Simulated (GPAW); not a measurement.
**Fe7Ni (bcc Fe14Ni2): moments or none**

Wanted: the moments of Fe7Ni (bcc Fe14Ni2) and the energy gained by spin polarisation.

Calculated with GPAW 26.7.0; PBE; plane waves with GPAW's PAW setups, scalar-relativistic.

## Step 1: The starting structure

It takes space group Im-3m (No. 229, cubic). Conventional cell: a = 5.718 Å, b = 5.718 Å, c = 5.718 Å, α = 90.00°, β = 90.00°, γ = 90.00°. Nearest to Ni lie 8 Fe at 2.48 Å. Nearest to Fe lie 2 Ni at 2.48 Å and 6 Fe at 2.48 Å. Nearest to Fe lie 8 Fe at 2.48 Å. ordered model alloy on an ideal lattice, lattice constant by linear interpolation, atoms not relaxed. Farther neighbours are not listed.

The cell is a made-up one and need not be a known phase.

## Step 2: Start 1: ferro ++++++++++++++++

Parallel moments need no larger cell; this start tests for a ferromagnetic state only.

order1.py

```python
import json
import numpy as np
from ase import Atoms
from ase.parallel import paropen, parprint
from gpaw import GPAW

atoms = Atoms(['Ni', 'Fe', 'Fe', 'Fe', 'Fe', 'Fe', 'Fe', 'Fe', 'Fe', 'Fe', 'Fe', 'Fe', 'Fe', 'Fe', 'Ni', 'Fe'],
    cell=[[5.718, 0.0, 0.0],
         [0.0, 5.718, 0.0],
         [0.0, 0.0, 5.718]],
    scaled_positions=[[0.0, 0.0, 0.0],
         [0.25, 0.25, 0.25],
         [0.0, 0.0, 0.5],
         [0.25, 0.25, 0.75],
         [0.0, 0.5, 0.0],
         [0.25, 0.75, 0.25],
         [0.0, 0.5, 0.5],
         [0.25, 0.75, 0.75],
         [0.5, 0.0, 0.0],
         [0.75, 0.25, 0.25],
         [0.5, 0.0, 0.5],
         [0.75, 0.25, 0.75],
         [0.5, 0.5, 0.0],
         [0.75, 0.75, 0.25],
         [0.5, 0.5, 0.5],
         [0.75, 0.75, 0.75]],
    pbc=True,
    magmoms=[0.8, 2.4, 2.4, 2.4, 2.4, 2.4, 2.4, 2.4, 2.4, 2.4, 2.4, 2.4, 2.4, 2.4, 0.8, 2.4])
atoms.calc = GPAW(mode={'name': 'pw', 'ecut': 450},
    xc='PBE',
    kpts={'size': (7, 7, 7), 'gamma': True},
    occupations={'name': 'fermi-dirac', 'width': 0.05},
    convergence={'density': 1e-05, 'energy': 1e-05},
    maxiter=200,
    mixer={'name': 'pulay', 'beta': 0.04, 'nmaxold': 8, 'weight': 100},
    symmetry={'tolerance': 1e-4},
    txt='order1.txt')
e = atoms.get_potential_energy(force_consistent=True)
res = {'free_energy': e, 'energy_sigma0': atoms.get_potential_energy(), 'fermi_energy': atoms.calc.get_fermi_level()}
res['moments'] = atoms.get_magnetic_moments().tolist()
res['total'] = atoms.get_magnetic_moment()
parprint('site moments (muB):', np.round(res['moments'], 3))
parprint(f"total moment: {res['total']:.3f} muB")
parprint(f'free energy: {e:.6f} eV')
atoms.calc.write('order1.gpw')
with paropen('results.json', 'w') as f:
    json.dump(res, f)
```

Command:

```
> OMP_NUM_THREADS=1 mpirun -n 4 gpaw python order1.py > order1.log
```

Numbers of over 12 decimals in the logs are rounded to 6 here.

The program printed:

```text
site moments (muB): [0.949 2.573 2.382 2.573 2.382 2.573 2.382 2.573 2.382 2.573 2.382 2.573
 2.382 2.573 0.949 2.573]
total moment: 36.285 muB
free energy: -140.305954 eV

--- order1.txt ---
Input parameters:
  mode=PW(ecut=450),
  convergence={'density': 1e-05, 'energy': 1e-05},
  kpts=MonkhorstPack(size=(7, 7, 7), gamma=True),
  maxiter=200,
  mixer=Pulay(name='pulay', nmaxold=8, beta=0.04, weight=100, sigma=0.015, g_ss=None),
  occupations=Occupations(name='fermi-dirac', width=0.05),
  symmetry=Symmetry(tolerance=0.0001),
  xc=XC(name='PBE')

Diagonalizing LCAO Hamiltonian
Converting LCAO to pw mode
     .-------------.
    /|             |
   / |             |
  /  |  Fe     Fe  |
 *   |             |
 |   |Fe     Fe    |
 | Fe|  FeNi   Fe  |
 |   .-------------.
 Fe / FeFe   Fe   /
 | Fe     Fe     /
 |/             /
 Ni-----Fe-----*

Atoms  # Å, Bohr magnetons
|    | symbol |        x |        y |        z |    initial magnetic moments |
|----|--------|----------|----------|----------|-----------------------------|
|  0 |     Ni | 0.000000 | 0.000000 | 0.000000 | ( 0.0000,  0.0000,  0.8000) |
|  1 |     Fe | 1.429500 | 1.429500 | 1.429500 | ( 0.0000,  0.0000,  2.4000) |
|  2 |     Fe | 0.000000 | 0.000000 | 2.859000 | ( 0.0000,  0.0000,  2.4000) |
|  3 |     Fe | 1.429500 | 1.429500 | 4.288500 | ( 0.0000,  0.0000,  2.4000) |
|  4 |     Fe | 0.000000 | 2.859000 | 0.000000 | ( 0.0000,  0.0000,  2.4000) |
|  5 |     Fe | 1.429500 | 4.288500 | 1.429500 | ( 0.0000,  0.0000,  2.4000) |
|  6 |     Fe | 0.000000 | 2.859000 | 2.859000 | ( 0.0000,  0.0000,  2.4000) |
|  7 |     Fe | 1.429500 | 4.288500 | 4.288500 | ( 0.0000,  0.0000,  2.4000) |
|  8 |     Fe | 2.859000 | 0.000000 | 0.000000 | ( 0.0000,  0.0000,  2.4000) |
|  9 |     Fe | 4.288500 | 1.429500 | 1.429500 | ( 0.0000,  0.0000,  2.4000) |
| 10 |     Fe | 2.859000 | 0.000000 | 2.859000 | ( 0.0000,  0.0000,  2.4000) |
| 11 |     Fe | 4.288500 | 1.429500 | 4.288500 | ( 0.0000,  0.0000,  2.4000) |
| 12 |     Fe | 2.859000 | 2.859000 | 0.000000 | ( 0.0000,  0.0000,  2.4000) |
| 13 |     Fe | 4.288500 | 4.288500 | 1.429500 | ( 0.0000,  0.0000,  2.4000) |
| 14 |     Ni | 2.859000 | 2.859000 | 2.859000 | ( 0.0000,  0.0000,  0.8000) |
| 15 |     Fe | 4.288500 | 4.288500 | 4.288500 | ( 0.0000,  0.0000,  2.4000) |

Unit cell  # Å
| periodic |        x |        y |        z |  lengths |    angles |
|----------|----------|----------|----------|----------|-----------|
|      yes | 5.718000 | 0.000000 | 0.000000 | 5.718000 | 90.000000 |
|      yes | 0.000000 | 5.718000 | 0.000000 | 5.718000 | 90.000000 |
|      yes | 0.000000 | 0.000000 | 5.718000 | 5.718000 | 90.000000 |

Number of symmetries: 48

BZ-sampling:
  Number of BZ points: 343
  Number of IBZ points: 20

  Monkhorst-Pack size: [7, 7, 7]
  Monkhorst-Pack shift: [0, 0, 0]

K-points  # in reciprocal-cell coordinates
|     |                                coordinates |     weight |
|-----|--------------------------------------------|------------|
|   0 | (  0.00000000,   0.00000000,   0.00000000) | 0.00291545 |
|   1 | (  0.14285714,   0.00000000,   0.00000000) | 0.01749271 |
|   2 | (  0.14285714,   0.14285714,   0.00000000) | 0.03498542 |
|   3 | (  0.14285714,   0.14285714,   0.14285714) | 0.02332362 |
|   4 | (  0.28571429,   0.00000000,   0.00000000) | 0.01749271 |
|   5 | (  0.28571429,   0.14285714,   0.00000000) | 0.06997085 |
|   6 | (  0.28571429,   0.14285714,   0.14285714) | 0.06997085 |
|   7 | (  0.28571429,   0.28571429,   0.00000000) | 0.03498542 |
|   8 | (  0.28571429,   0.28571429,   0.14285714) | 0.06997085 |
|   9 | (  0.28571429,   0.28571429,   0.28571429) | 0.02332362 |
| ... |                                            |            |
|  19 | (  0.42857143,   0.42857143,   0.42857143) | 0.02332362 |

Plane wave coefficients: 4072
Cutoff: 450.000000 eV

Spin-components: 2 (collinear spins)
Bands:           112
Projectors:      96
Spin-degeneracy: 1
Datatype:        complex128

Parallelization:
  kpt:    4
  domain: 1
  band:   1

Density:
  Valence electrons: 144.0
  Components: 2
  Grid points: [28 28 28]
  Charge: 0.0  # |e|

Potential:
  Grid points: [28 28 28]

species:
  Ni:
    name:    Nickel
    Z:       28.0
    valence: 16
    core:    12
    charge:  0.0  # [|e|]
    compensation charges:
      type: gauss
      rc: 0.36  # [Å]
      lmax: 2
    cutoffs:
      filter: 2.14  # [Å]
      core: 1.98  # [Å]
    projectors
    | kind |    occ | energy [eV] | rcut [Å] |
    |------|--------|-------------|----------|
    |   4s |  2.000 |      -5.642 |    1.164 |
    |   3p |  6.000 |     -71.394 |    1.207 |
    |   4p |  0.000 |      -1.226 |    1.207 |
    |   3d |  8.000 |      -8.875 |    1.138 |
    |    s |        |      21.570 |    1.164 |
    |    d |        |      18.337 |    1.138 |

    Using partial waves for Ni as LCAO basis

  Fe:
    name:    Iron
    Z:       26.0
    valence: 8
    core:    18
    charge:  0.0  # [|e|]
    compensation charges:
      type: gauss
      rc: 0.33  # [Å]
      lmax: 2
    cutoffs:
      filter: 2.06  # [Å]
      core: 2.67  # [Å]
    projectors
    | kind |    occ | energy [eV] | rcut [Å] |
    |------|--------|-------------|----------|
    |   4s |  2.000 |      -5.291 |    1.164 |
    |   4p |  0.000 |      -1.326 |    1.058 |
    |   3d |  6.000 |      -7.505 |    1.058 |
    |    s |        |      21.920 |    1.164 |
    |    p |        |      25.885 |    1.058 |
    |    d |        |      19.706 |    1.058 |

    Using partial waves for Fe as LCAO basis

Reference energy: -567408.361294  # eV

eigensolver:
  PPCG
  Converge bands: occupied
  niter=2

density mixing:
  Pulay-Mixer
  Linear mixing parameters: 0.04
  Old densities: 8
  Fourier metric: weight=100, sigma=0.015

occupation numbers:
  Fermi-Dirac:
    width: 0.0500  # eV

poisson solver:
  ecut: 3600.000000  # eV

xc functional:
  name: PBE with 2 nearest neighbor stencil

convergence criteria:
- Maximum integral of absolute [dens]ity change: 1e-05 electrons / valence electron
- Maximum [total energy] change in last 3 cyles: 1e-05 eV / valence electron
- Maximum integral of absolute [eigenst]ate change: 4e-08 eV^2 / valence electron
maximum number of iterations: 200

SCF iterations
|iter     |      energy | eigst |  dens |  magmom |
|---------|-------------|-------|-------|---------|
|iter:   1|       0s | -138.228865 | +0.57 |       | +35.2594|
|iter:   2|       9s | -138.348011 | -0.83 | -1.11 | +35.2117|
|iter:   3|      18s | -138.384682 | -1.51 | -1.14 | +35.1856|
|iter:   4|      28s | -138.572398 | -1.95 | -1.17 | +35.1306|
|iter:   5|      37s | -138.731123 | -2.41 | -1.26 | +35.1252|
|iter:   6|      46s | -139.385839 | -2.33 | -1.28 | +35.1725|
|iter:   7|      56s | -140.068736 | -1.96 | -1.40 | +35.3354|
|iter:   8|      65s | -140.150949 | -2.63 | -1.72 | +35.3872|
|iter:   9|      74s | -140.215396 | -2.35 | -1.85 | +35.6143|
|iter:  10|      84s | -140.218528 | -3.38 | -2.29 | +35.6343|
[... 17 iterations left out ...]
|iter:  28|     240s | -140.238395c| -7.52c| -4.08 | +36.2869|
|iter:  29|     245s | -140.238408c| -7.43c| -4.22 | +36.2891|
|iter:  30|     250s | -140.238409c| -7.89c| -4.27 | +36.2893|
|iter:  31|     260s | -140.238395c| -7.32 | -4.28 | +36.2850|
|iter:  32|     264s | -140.238399c| -7.85c| -4.77 | +36.2857|
|iter:  33|     269s | -140.238405c| -7.94c| -4.78 | +36.2871|
|iter:  34|     274s | -140.238400c| -8.39c| -4.70 | +36.2861|
|iter:  35|     279s | -140.238398c| -8.51c| -4.79 | +36.2856|
|iter:  36|     284s | -140.238396c| -8.58c| -4.88 | +36.2849|
|iter:  37|     289s | -140.238396c| -8.79c| -5.04c| +36.2850|

Converged in 37 steps
Energy contributions relative to reference atoms: (reference = -567408.361294)

Energy contributions:
  Kinetic:         125.703458
  Coulomb:        -104.024259
  Zero:              2.398703
  External:          0.000000
  Xc:             -164.248740
  Entropy:          -0.135115
  Spinorbit:         0.000000
  ----------------------------
  Free energy:    -140.305954
  Extrapolated:   -140.238396

dipole moment: (-53.754642, -53.754642, -53.754642)  # |e|*Ang

Total magnetic moment: (0.000000, 0.000000, 36.284996)

Local magnetic moments
|        x |        y |        z |
|----------|----------|----------|
| 0.000000 | 0.000000 | 0.949354 |  # Ni   0
| 0.000000 | 0.000000 | 2.572827 |  # Fe   1
| 0.000000 | 0.000000 | 2.381667 |  # Fe   2
| 0.000000 | 0.000000 | 2.572827 |  # Fe   3
| 0.000000 | 0.000000 | 2.381667 |  # Fe   4
| 0.000000 | 0.000000 | 2.572827 |  # Fe   5
| 0.000000 | 0.000000 | 2.381667 |  # Fe   6
| 0.000000 | 0.000000 | 2.572827 |  # Fe   7
| 0.000000 | 0.000000 | 2.381667 |  # Fe   8
| 0.000000 | 0.000000 | 2.572827 |  # Fe   9
| 0.000000 | 0.000000 | 2.381667 |  # Fe  10
| 0.000000 | 0.000000 | 2.572827 |  # Fe  11
| 0.000000 | 0.000000 | 2.381667 |  # Fe  12
| 0.000000 | 0.000000 | 2.572827 |  # Fe  13
| 0.000000 | 0.000000 | 0.949354 |  # Ni  14
| 0.000000 | 0.000000 | 2.572827 |  # Fe  15

Fermi level: 9.660
Eigenvalues  # (at kpt = [0.000, 0.000, 0.000])
| band index |      eig [eV] | occ [0-1] |      eig [eV] | occ [0-1] |
|------------|---------------|-----------|---------------|-----------|
|          0 |       -55.086 |     1.000 |       -53.837 |     1.000 |
|        ... |               |           |               |           |
|         59 |         8.328 |     1.000 |        10.038 |     0.001 |
|         60 |         8.328 |     1.000 |        10.038 |     0.001 |
|         61 |         8.328 |     1.000 |        10.038 |     0.001 |
|         62 |         8.379 |     1.000 |        10.493 |     0.000 |
|         63 |         8.379 |     1.000 |        10.493 |     0.000 |
|         64 |         8.379 |     1.000 |        10.493 |     0.000 |
|         65 |         8.425 |     1.000 |        10.656 |     0.000 |
|         66 |         8.442 |     1.000 |        10.656 |     0.000 |
|         67 |         8.442 |     1.000 |        10.731 |     0.000 |
|         68 |         8.471 |     1.000 |        10.853 |     0.000 |
|         69 |         8.471 |     1.000 |        10.853 |     0.000 |
|         70 |         8.474 |     1.000 |        10.887 |     0.000 |
|         71 |         8.474 |     1.000 |        10.887 |     0.000 |
|         72 |         8.474 |     1.000 |        10.887 |     0.000 |
|         73 |         8.517 |     1.000 |        11.286 |     0.000 |
|         74 |         8.517 |     1.000 |        11.345 |     0.000 |
|        ... |               |           |               |           |
|        111 |        19.430 |     0.000 |        20.040 |     0.000 |

No gap
No difference between direct/indirect transitions
```

Elapsed: 5.2 min, on 4 MPI ranks of Intel Xeon Platinum 8259CL at 2.50GHz (Skylake/Cascade Lake), shared host; peak memory 1.3 GiB.

Spin moment in the augmentation sphere by atom:

| atom | spin moment in the augmentation sphere (μB) |
| --- | --- |
| Ni1 | 0.95 |
| Fe2 | 2.57 |
| Fe3 | 2.38 |
| Fe4 | 2.57 |
| Fe5 | 2.38 |
| Fe6 | 2.57 |
| Fe7 | 2.38 |
| Fe8 | 2.57 |
| Fe9 | 2.38 |
| Fe10 | 2.57 |
| Fe11 | 2.38 |
| Fe12 | 2.57 |
| Fe13 | 2.38 |
| Fe14 | 2.57 |
| Ni15 | 0.95 |
| Fe16 | 2.57 |

Read from the output:

```
magnetization : 36.28 μB
final state   : ferromagnetic
```

After 37 cycles the largest moment stands at 2.57 μB.

[end of part 1 of 2]

[Logs and program files are shortened in this print: banners, set-up blocks, solver, clock and traceback lines can be left out without a mark of their own.]

[Logs are printed without paths, hosts, clocks, repeated set-up lines and the standing remarks that a program may print on its own settings, such as how far it seeks lower states.]

[Hosts, paths, dates, database ids (printed as entryN), source tags and the programs' standing remarks are cut or masked in the printed files.]

[Where a cell is said to come from a database of computed structures, the database is the Materials Project.]
